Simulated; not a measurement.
# Simulated STM of Fe(110)-(rectangular two-atom cell)-Tl, longbridge site, part 4 of 4

Aim: Tersoff-Hamann images and vacuum spectra of Fe(110)-(rectangular two-atom cell)-Tl, longbridge site.

Plane-wave DFT, PBE-D3(BJ), built-in PAW (the session's first sound run).

So far, work function, upper face (eV): step 2 (relaxing the slab, PBE D3(BJ)) 4.26; step 3 (band densities for the images, PBE D3(BJ)) 4.28; step 4 (another functional: hamiltonian.xc = "rpbe") 4.13.

## (5) Another functional: hamiltonian.xc = "lda"

This step: plane-wave DFT, LDA, built-in PAW; Tersoff-Hamann images, but for the change named below.

The geometry is kept and the functional is LDA; other changes against the main runs: but for the change named below files and no dispersion term, which doesn't act on the electrons.

input.yaml

```yaml
crystal:
  lattice:
    - [4.058792924, 0.0, 0.0]
    - [0.0, 2.87, 0.0]
    - [0.0, 0.0, 25.5214158449]
  atoms:
    - { symbol: Fe, position: [0.0, 0.0, 0.3330536226], spin: 2.5 }
    - { symbol: Fe, position: [0.5, 0.5, 0.3330536226], spin: 2.5 }
    - { symbol: Fe, position: [0.0, 0.5, 0.4125710159], spin: 2.5 }
    - { symbol: Fe, position: [0.5, 0.0, 0.4125710159], spin: 2.5 }
    - { symbol: Fe, position: [0.0, 0.0, 0.4897082991], spin: 2.5 }
    - { symbol: Fe, position: [0.5, 0.5, 0.4905300852], spin: 2.5 }
    - { symbol: Fe, position: [0.0, 0.5, 0.5651261202], spin: 2.5 }
    - { symbol: Fe, position: [0.5, 0.0, 0.5679671867], spin: 2.5 }
    - { symbol: Tl, position: [0.0, 0.0, 0.6617781753] }
magnetization:
  spin_polarized: true
kpoints:
  mp_grid: { grid: [16, 20, 1] }
hamiltonian:
  xc: lda
scf:
  occupations: { method: fermi_dirac, width: 0.05 }
  convergence: { dr2_threshold: 1.0e-09 }
  n_extra_bands: 20
efield:
  axis: 3
  dipole_correction: true
  ramp_position: 0.97
  ramp_width: 0.06
output:
  band_densities: [{ e_range: [-0.4, 0] }, { e_range: [0, 0.4] }]
  write_potential: true
  write_density: true
  volumetric_format: npy
```

Started as:

```bash
dft run input.yaml --threads 4 --pin off --max-ram 12288MiB --backend cpu --events-out ev --progress --plain --runs-dir out
```

Numbers of over 12 decimals in the logs are rounded to 6 here.

The log of the run:

```text
[...]
Crystal: 9 atoms, lattice volume = 297.292 Å³
Basis set: ecut = 420 eV, 5809 PW (Γ)
Bands: 91, of which v1, the nominal top of the filled ones, is band 71 counted from 1 (70 counted from 0)
Symmetry: 4 space group operations
k-points: 99 of 320
[...]
Starting moments: Σ|m| = 20 μB on 8 of 9 sites
[...]
SCF iter   1: F=—  HF=-46500.878234 eV  |F-HF|=—  |Δ(HF+E_count)|=         —  Δρ=3.66e-2 (↑2.75e-2 ↓3.66e-2)  dr2=3.67e1  dr2_m=1.06e0  M=18.118 μB ∫|m|=18.284 μB  β_m=1.00  ethr=3.10e-3  p=0.000 e·Å  D=1.82e-6 V/Å  ΔV_dip=-0.00 eV  dr2_dipole=4.61e0  V_vac-E_F(+/−)=7.59/7.59 eV  ⟨swp⟩=9.6  Hψ=89546  notcnv=0  defer=90
[...]
SCF iter  18: F=-46501.657248 eV  HF=-46501.657248 eV  |F-HF|=1.16e-10  |Δ(HF+E_count)|=   1.35e-8  Δρ=6.52e-8 (↑6.52e-8 ↓2.74e-8)  dr2=1.64e-11  dr2_m=2.05e-12  M=19.033 μB ∫|m|=19.616 μB  ethr=1.00e-12  p=0.031 e·Å  D=1.89e-2 V/Å  ΔV_dip=-0.48 eV  dr2_dipole=7.74e-15  V_vac-E_F(+/−)=4.59/5.07 eV  ⟨swp⟩=2.0  Hψ=42993  notcnv=0
SCF 1 converged in 18 iterations: F = -46501.657248 eV  dr2 = 1.64e-11
[...]
SCF converged after 18 iterations
Magnetization: 19.0334 μB (80.0167 up, 60.9833 down)
Absolute magnetization: 19.6168 μB (∫|ρ↑−ρ↓|, with the PAW one-centre terms)
[...]
Per-site moments (μB) at R_I (Å): [(2.574567, 1.025266), (2.576186, 1.025266), (2.292025, 1.004911), (2.335525, 1.011915), (2.193728, 0.990341), (2.283365, 1.007464), (2.228772, 0.990341), (2.434788, 1.007464), (-0.016329, 1.177167)]
Free energy (F): -46501.657248 eV
[...]
Internal energy: -46501.568944 eV  (E = F + TS)
E sigma→0 (E₀):  -46501.613096 eV
Entropy (-TS):   -0.088304 eV (-9.812 meV/atom)
Fermi energy:    3.696597 eV
Dipole field:    D = 0.018871 V/Å  (p = 0.031004 e·Å, saw-weighted, corrected)
Work function:   Φ+ = 4.5859 eV   Φ− = 5.0675 eV
[...]
--- Band table (eV; the first three rows and the last of 198) ---
  k-point 0 ↑: bands = [... 67 lower, 2.6672, 2.7166, 2.7324, 2.7415, 2.7963, 2.8707, 2.9387, 3.0211, ... 16 higher]
  k-point 1 ↑: bands = [... 67 lower, 2.6725, 2.6994, 2.7309, 2.7427, 2.7950, 2.7964, 2.8721, 3.2200, ... 16 higher]
  k-point 2 ↑: bands = [... 67 lower, 2.6447, 2.6965, 2.7025, 2.7438, 2.7883, 2.7906, 2.8760, 3.0990, ... 16 higher]
  k-point 98 ↓: bands = [... 67 lower, 5.0490, 5.0911, 5.1348, 5.1826, 5.1917, 5.4790, 5.4951, 5.5636, ... 16 higher]
--- Band densities, each state counted as filled ---
  window                                       electrons  max residual (eV)  cut levels
  e_range: [-0.4, 0]                 2.971875 + 2.484375             3.5e-6           0
  e_range: [0, 0.4]                  1.078125 + 1.731250             1.2e-5           0
```

The job ended after 8.2 min (4 threads of Arm Neoverse V1, shared host; peak memory 4.8 GiB).

Numbers from this step:

| Quantity | Value |
| --- | --- |
| energy at zero smearing | -46501.6131 eV |
| total moment | 19.03 μB |
| work function, upper face | 4.586 eV |
| work function, lower face | 5.068 eV |
| dipole along the normal | 0.03100 e·Å |
| decay constant at -0.4 V | 1.174 Å⁻¹ |
| decay constant at +0.4 V | 1.154 Å⁻¹ |
| step between the vacuum levels | -0.4816 eV |

Tip height over the top atom over a1 and a2. Constant current at the density 4.061e-05 e/Å^3, sample bias -0.4 V.

Values in Å, 12 rows by 16 columns, each cell a mean:
```
3.61 3.60 3.58 3.55 3.51 3.47 3.43 3.41 3.40 3.42 3.45 3.49 3.53 3.57 3.59 3.61
3.60 3.59 3.57 3.54 3.50 3.46 3.42 3.40 3.39 3.41 3.44 3.48 3.52 3.56 3.58 3.60
3.59 3.58 3.56 3.53 3.49 3.45 3.41 3.39 3.38 3.40 3.43 3.47 3.51 3.55 3.57 3.59
3.58 3.57 3.55 3.52 3.48 3.44 3.40 3.37 3.37 3.38 3.41 3.45 3.50 3.53 3.56 3.57
3.57 3.56 3.54 3.50 3.47 3.43 3.39 3.36 3.36 3.37 3.40 3.44 3.48 3.52 3.55 3.56
3.56 3.55 3.53 3.50 3.46 3.42 3.38 3.36 3.35 3.37 3.40 3.44 3.48 3.51 3.54 3.56
3.56 3.55 3.53 3.50 3.46 3.42 3.39 3.36 3.35 3.37 3.40 3.44 3.48 3.52 3.54 3.56
3.57 3.56 3.54 3.51 3.47 3.43 3.39 3.37 3.36 3.38 3.41 3.45 3.49 3.53 3.55 3.57
3.58 3.58 3.55 3.52 3.48 3.44 3.41 3.38 3.38 3.39 3.42 3.46 3.50 3.54 3.57 3.58
3.60 3.59 3.57 3.54 3.50 3.46 3.42 3.40 3.39 3.40 3.44 3.48 3.52 3.55 3.58 3.60
3.61 3.60 3.58 3.55 3.51 3.47 3.43 3.40 3.40 3.41 3.45 3.49 3.53 3.56 3.59 3.61
3.61 3.60 3.58 3.55 3.51 3.47 3.43 3.41 3.40 3.42 3.45 3.49 3.53 3.57 3.59 3.61
```
Columns: a1 from 0 to 0.967; rows upwards: a2 from 0 to 0.95.

Tip height over the top atom over a1 and a2. Constant current at the density 4.144e-05 e/Å^3, sample bias -0.4 V, tip polarisation 0.4 along the up spin.

Values in Å, 12 rows by 16 columns, each cell a mean:
```
3.61 3.60 3.58 3.55 3.51 3.47 3.43 3.40 3.40 3.41 3.44 3.49 3.53 3.56 3.59 3.61
3.60 3.59 3.57 3.54 3.50 3.46 3.42 3.39 3.39 3.40 3.44 3.48 3.52 3.56 3.58 3.60
3.59 3.58 3.56 3.53 3.49 3.45 3.41 3.39 3.38 3.40 3.43 3.47 3.51 3.55 3.57 3.59
3.58 3.57 3.55 3.52 3.48 3.44 3.40 3.37 3.37 3.38 3.41 3.46 3.50 3.53 3.56 3.58
3.57 3.56 3.54 3.51 3.47 3.43 3.39 3.36 3.36 3.37 3.41 3.45 3.49 3.52 3.55 3.57
3.56 3.55 3.53 3.50 3.46 3.42 3.39 3.36 3.35 3.37 3.40 3.44 3.48 3.52 3.54 3.56
3.57 3.56 3.54 3.50 3.47 3.42 3.39 3.36 3.36 3.37 3.40 3.44 3.48 3.52 3.55 3.56
3.57 3.57 3.54 3.51 3.47 3.43 3.39 3.37 3.36 3.38 3.41 3.45 3.49 3.53 3.56 3.57
3.59 3.58 3.56 3.52 3.48 3.44 3.41 3.38 3.37 3.39 3.42 3.46 3.50 3.54 3.57 3.58
3.60 3.59 3.57 3.54 3.50 3.46 3.42 3.39 3.39 3.40 3.43 3.47 3.52 3.55 3.58 3.60
3.61 3.60 3.58 3.55 3.51 3.46 3.43 3.40 3.39 3.41 3.44 3.48 3.52 3.56 3.59 3.61
3.61 3.60 3.58 3.55 3.51 3.47 3.43 3.40 3.40 3.41 3.45 3.49 3.53 3.57 3.59 3.61
```
Columns: a1 from 0 to 0.967; rows upwards: a2 from 0 to 0.95.

Tip height over the top atom over a1 and a2. Constant current at the density 4.149e-05 e/Å^3, sample bias +0.4 V.

Ten even steps from '_' (3.33 Å) to '@' (3.63 Å):
```
@@@@@@@@%%%%####**++==----::::::::::----==++**####%%%%@@@@@@
@@@@@@@@%%%%##****++==--::::::::::::::--==++****##%%%%@@@@@@
@@@@@@@@%%%%##**++++==--::::......::::--==++++**##%%%%@@@@@@
@@@@@@%%%%####**++==----::..........::----==++**####%%%%@@@@
%%%%%%%%####****++==--::::..........::::--==++****####%%%%%%
%%%%%%%%####**++====--::....______....::--====++**####%%%%%%
%%%%%%####****++==--::::..__________..::::--==++****####%%%%
########****++++==--::....__________....::--==++++****######
########****++====--::....__________....::--====++****######
########****++====--::..______________..::--====++****######
########****++====--::....__________....::--====++****######
########****++++==--::....__________....::--==++++****######
%%%%%%####****++==--::::..__________..::::--==++****####%%%%
%%%%%%%%####**++====--::....______....::--====++**####%%%%%%
%%%%%%%%####****++==--::::..........::::--==++****####%%%%%%
@@@@@@%%%%####**++==----::..........::----==++**####%%%%@@@@
@@@@@@@@%%%%##**++++==--::::......::::--==++++**##%%%%@@@@@@
@@@@@@@@%%%%##****++==--::::::::::::::--==++****##%%%%@@@@@@
@@@@@@@@%%%%####**++==----::::::::::----==++**####%%%%@@@@@@
@@@@@@@@%%%%####**++==----::::::::::----==++**####%%%%@@@@@@
```
Columns: a1 from 0 to 0.967; rows upwards: a2 from 0 to 0.95.

Tip height over the top atom over a1 and a2. Constant current at the density 4.314e-05 e/Å^3, sample bias +0.4 V, tip polarisation 0.4 along the up spin.

Values in Å, 12 rows by 16 columns, each cell a mean:
```
3.62 3.61 3.59 3.55 3.51 3.47 3.43 3.40 3.39 3.41 3.45 3.49 3.53 3.57 3.60 3.61
3.61 3.60 3.58 3.54 3.50 3.46 3.42 3.39 3.39 3.40 3.44 3.48 3.52 3.56 3.59 3.61
3.60 3.59 3.56 3.53 3.49 3.45 3.41 3.38 3.38 3.39 3.43 3.47 3.51 3.55 3.58 3.59
3.58 3.57 3.55 3.52 3.48 3.43 3.39 3.37 3.36 3.38 3.41 3.45 3.50 3.53 3.56 3.58
3.57 3.56 3.54 3.50 3.46 3.42 3.38 3.36 3.35 3.37 3.40 3.44 3.48 3.52 3.55 3.56
3.56 3.55 3.53 3.50 3.46 3.42 3.38 3.35 3.34 3.36 3.39 3.44 3.48 3.51 3.54 3.56
3.57 3.56 3.53 3.50 3.46 3.42 3.38 3.35 3.35 3.36 3.40 3.44 3.48 3.52 3.55 3.56
3.58 3.57 3.54 3.51 3.47 3.43 3.39 3.36 3.36 3.37 3.41 3.45 3.49 3.53 3.56 3.57
3.59 3.58 3.56 3.52 3.48 3.44 3.40 3.37 3.37 3.39 3.42 3.46 3.50 3.54 3.57 3.59
3.60 3.59 3.57 3.54 3.50 3.46 3.42 3.39 3.38 3.40 3.43 3.48 3.52 3.56 3.58 3.60
3.61 3.60 3.58 3.55 3.51 3.47 3.43 3.40 3.39 3.41 3.44 3.49 3.53 3.57 3.59 3.61
3.62 3.61 3.59 3.55 3.51 3.47 3.43 3.40 3.40 3.41 3.45 3.49 3.53 3.57 3.60 3.62
```
Columns: a1 from 0 to 0.967; rows upwards: a2 from 0 to 0.95.

Site moment by atom:

| atom | site moment (μB) |
| --- | --- |
| Fe1 | 2.57 |
| Fe2 | 2.58 |
| Fe3 | 2.29 |
| Fe4 | 2.34 |
| Fe5 | 2.19 |
| Fe6 | 2.28 |
| Fe7 | 2.23 |
| Fe8 | 2.43 |
| Tl9 | -0.02 |

The work function comes to 4.59 eV, +0.31 eV from the first level.

## (6) The same run with other settings

This step: plane-wave DFT, PBE-D3(BJ), built-in PAW; Tersoff-Hamann images.

A run with a changed input: it repeats the earlier run that gave the images with kpoints.mp_grid.grid from [16, 20, 1] to [4, 5, 1]; its output block differs too.

Edit input.yaml of step 5 so:

```diff
@@ -18,5 +18,6 @@
 kpoints:
-  mp_grid: { grid: [16, 20, 1] }
+  mp_grid: { grid: [4, 5, 1] }
 hamiltonian:
-  xc: lda
+  xc: pbe
+  dispersion: d3bj
 scf:
```

The log of the run:

```text
[...]
Crystal: 9 atoms, lattice volume = 297.292 Å³
Basis set: ecut = 420 eV, 5809 PW (Γ)
Bands: 91, of which v1, the nominal top of the filled ones, is band 71 counted from 1 (70 counted from 0)
Symmetry: 4 space group operations
k-points: 9 of 20
[...]
Starting moments: Σ|m| = 20 μB on 8 of 9 sites
[...]
SCF iter   1: F=—  HF=-47285.652473 eV  |F-HF|=—  |Δ(HF+E_count)|=         —  Δρ=3.85e-2 (↑2.04e-2 ↓3.85e-2)  dr2=3.74e1  dr2_m=1.36e0  M=19.002 μB ∫|m|=19.255 μB  β_m=1.00  ethr=3.10e-3  p=0.000 e·Å  D=1.82e-6 V/Å  ΔV_dip=-0.00 eV  dr2_dipole=5.02e0  V_vac-E_F(+/−)=7.32/7.32 eV  ⟨swp⟩=9.6  Hψ=7985  notcnv=0  defer=4
[...]
SCF iter  18: F=-47287.349095 eV  HF=-47287.349095 eV  |F-HF|=2.18e-10  |Δ(HF+E_count)|=  3.78e-10  Δρ=1.34e-7 (↑1.20e-7 ↓1.34e-7)  dr2=2.57e-10  dr2_m=9.03e-12  M=19.805 μB ∫|m|=20.944 μB  ethr=1.00e-12  p=0.036 e·Å  D=2.20e-2 V/Å  ΔV_dip=-0.56 eV  dr2_dipole=3.31e-11  V_vac-E_F(+/−)=4.19/4.75 eV  ⟨swp⟩=11.6  Hψ=6383  notcnv=0
SCF 1 converged in 18 iterations: F = -47287.349095 eV  dr2 = 2.57e-10
[...]
SCF converged after 18 iterations
Magnetization: 19.8046 μB (80.4023 up, 60.5977 down)
Absolute magnetization: 20.9464 μB (∫|ρ↑−ρ↓|, with the PAW one-centre terms)
[...]
Per-site moments (μB) at R_I (Å): [(2.698835, 1.025266), (2.708831, 1.025266), (2.426618, 1.004911), (2.484124, 1.011915), (2.319105, 0.990341), (2.436237, 1.007464), (2.354450, 0.990341), (2.577433, 1.007464), (-0.036065, 1.177167)]
Free energy (F): -47287.349095 eV
[...]
Internal energy: -47287.271391 eV  (E = F + TS)
E sigma→0 (E₀):  -47287.310243 eV
Entropy (-TS):   -0.077704 eV (-8.634 meV/atom)
Fermi energy:    4.083043 eV
Dipole field:    D = 0.022053 V/Å  (p = 0.036231 e·Å, saw-weighted, corrected)
Work function:   Φ+ = 4.1917 eV   Φ− = 4.7546 eV
[...]
--- Band table (eV; the first three rows and the last of 18) ---
  k-point 0 ↑: bands = [... 67 lower, 2.9143, 2.9314, 2.9568, 3.0316, 3.0411, 3.1307, 3.2483, 3.3110, ... 16 higher]
  k-point 1 ↑: bands = [... 67 lower, 2.8811, 2.9202, 2.9501, 3.0047, 3.0541, 3.0578, 3.1372, 3.1505, ... 16 higher]
  k-point 2 ↑: bands = [... 67 lower, 2.8279, 2.9267, 3.0112, 3.0569, 3.0878, 3.1243, 3.1811, 3.1983, ... 16 higher]
  k-point 8 ↓: bands = [... 67 lower, 5.5921, 5.6717, 5.6957, 5.7221, 5.7366, 6.0063, 6.0282, 6.0981, ... 16 higher]
--- Band densities, each state counted as filled ---
  window                                       electrons  max residual (eV)  cut levels
  e_range: [-0.4, 0]                 2.900000 + 2.750000             4.5e-6           0
  e_range: [0, 0.4]                  0.900000 + 1.800000             7.3e-6           0
```

It took 42 s on 4 threads; peak memory 1.1 GiB.

| quantity | this run | earlier run | difference |
| --- | --- | --- | --- |
| work function, upper face (eV) | 4.192 | 4.278 | -0.086 |
| work function, lower face (eV) | 4.755 | 4.731 | 0.024 |
| dipole along the normal (e·Å) | 0.03623 | 0.02916 | 0.0071 |
| total moment (μB) | 19.80 | 19.55 | 0.25 |
| decay constant at -0.4 V (Å⁻¹) | 1.196 | 1.131 | 0.065 |
| corrugation at -0.4 V, setpoint from 3.5 Å (Å) | 0.4301 | 0.3080 | 0.12 |
| corrugation at -0.4 V, setpoint from 3.5 Å, polarised tip (Å) | 0.4275 | 0.2989 | 0.13 |
| decay constant at +0.4 V (Å⁻¹) | 1.046 | 1.090 | -0.044 |
| corrugation at +0.4 V, setpoint from 3.5 Å (Å) | 0.2143 | 0.2588 | -0.044 |

What moves beyond 0.01 in its unit (for the dipole 0.5 % and 5e-5 e·Å, for corrugations under 0.1 Å a tenth of their size): dipole along the normal (+0.00707 e·Å), corrugation at -0.4 V, setpoint from 3.5 Å, polarised tip (+0.129 Å), total moment (+0.251 μB), corrugation at -0.4 V, setpoint from 3.5 Å (+0.122 Å) and work function, upper face (-0.0862 eV), among others.

The change shows in the results, which are not taken further.

## (7) Varying the input

An input spoilt on purpose, to show how the run answers: it repeats the earlier run that gave the images with efield.axis from 3 to 0, and scf.max_iter set to 75; its output block differs too.

Edit input.yaml of step 6 so:

```diff
@@ -18,3 +18,3 @@
 kpoints:
-  mp_grid: { grid: [4, 5, 1] }
+  mp_grid: { grid: [16, 20, 1] }
 hamiltonian:
@@ -26,4 +26,5 @@
   n_extra_bands: 20
+  max_iter: 75
 efield:
-  axis: 3
+  axis: 0
   dipole_correction: true
```

The log of the run:

```text
Error: invalid value for `efield.axis`: must be in [1, 3]; got 0
```

It took 0.03 s on 4 threads; peak memory 0.031 GiB.

The input was rejected at the start.

The program's message: “Error: invalid value for `efield.axis`: must be in [1, 3]; got 0”

The fault put into the input: an axis of 0, outside the range 1 to 3.

## (8) Results

```yaml
work_function: 4.28 eV
filled_states_sample_bias_minus_0p05_v_setpoint_the_mean_density_at_3p5_a: corrugation 0.24 Å, highest over Tl
filled_states_sample_bias_minus_0p4_v_setpoint_the_mean_density_at_3p5_a: corrugation 0.31 Å, highest over Tl
filled_states_sample_bias_minus_1p2_v_setpoint_the_mean_density_at_3p5_a: corrugation 0.35 Å, highest over Tl
empty_states_sample_bias_plus_0p05_v_setpoint_the_mean_density_at_3p5_a: corrugation 0.17 Å, highest over Tl
empty_states_sample_bias_plus_0p4_v_setpoint_the_mean_density_at_3p5_a: corrugation 0.26 Å, highest over Tl
empty_states_sample_bias_plus_1p2_v_setpoint_the_mean_density_at_3p5_a: corrugation 0.31 Å, highest over Tl
```

What this shows: The bright spots lie over Tl in the filled states and over Tl in the empty states, with corrugations from 0.17 to 0.35 Å. Between 3 and 5 Å the density falls as exp(−2κz) with κ from 1.05 to 1.16 Å⁻¹, so the current drops by a factor of 8.2 to 10 per ångström. A spin-polarised tip changes the corrugation; over all biases run the largest change is from 0.31 to 0.28 Å. Windows of 0.1 eV or less hold few states of the mesh, so their images are sensitive to sampling. The Tersoff-Hamann model takes an s-wave tip and leaves out forces between tip and sample. The in-plane cell was held at the value typed in, not relaxed. The magnetic order is the one reached from the typed start; other orders were not compared. Spin-orbit coupling is left out, which matters for the bands of elements this heavy.

[Logs are printed without paths, hosts, clocks, repeated set-up lines and the standing remarks that a program may print on its own settings, such as how far it seeks lower states.]

[Hosts, paths, dates, database ids (printed as entryN), source tags and the programs' standing remarks are cut or masked in the printed files.]
